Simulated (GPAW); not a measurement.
Entries from a set of simulations; values are calculated unless marked as measured.

```xyz
13
Lattice="9.000 0.000 0.000 0.000 9.000 0.000 0.000 0.000 18.800" Properties=species:S:1:pos:R:3 subject="A B chain with a Na atom bridging one bond: transmission at several levels" method="GPAW LCAO, PAW setups; Landauer transmission from Green's functions with principal layers (ASE), zero bias (and 1 further level or step)" program="GPAW 26.7.0" settings_of_one_run="DZP basis, PBE, grid spacing 0.2 Å, smearing width 0.1 eV, energies (-3, 3, 0.075) eV, broadening 0.0001 eV, 1×1×4 SCF mesh, 18 k-points along the leads, period 6.2 Å, temperature 300 K, bias (0.1, 0.2, 0.5, 1, 1.5, 2) V" cost="6 runs, 4.1 min in all on 1 thread of Arm Neoverse N1, shared host (the runs of this entry)" notes="The geometry was built from estimated bond lengths and not relaxed, so the numbers describe this model structure. The run had no spin polarisation, so a magnetic state, which chains and small molecules with open shells often have, wasn’t tested. The currents use the zero-bias T(E) throughout, which holds only while the bias is small against the distance to the nearest feature." conductance="1.98 G₀" transmission_at_the_fermi_level_mean_of_the_spins="1.98" thermopower="about 0 (under 1.5 μV/K)"
B     4.500    4.500    0.775
B     4.500    4.500    2.325
B     4.500    4.500    3.875
B     4.500    4.500    5.425
B     4.500    4.500    6.975
B     4.500    4.500    8.525
Na    6.654    4.500    9.400
B     4.500    4.500   10.275
B     4.500    4.500   11.825
B     4.500    4.500   13.375
B     4.500    4.500   14.925
B     4.500    4.500   16.475
B     4.500    4.500   18.025
```

[Logs are printed without paths, hosts, clocks, repeated set-up lines and the standing remarks that a program may print on its own settings, such as how far it seeks lower states.]

[Hosts, paths, dates, database ids (printed as entryN), source tags and the programs' standing remarks are cut or masked in the printed files.]
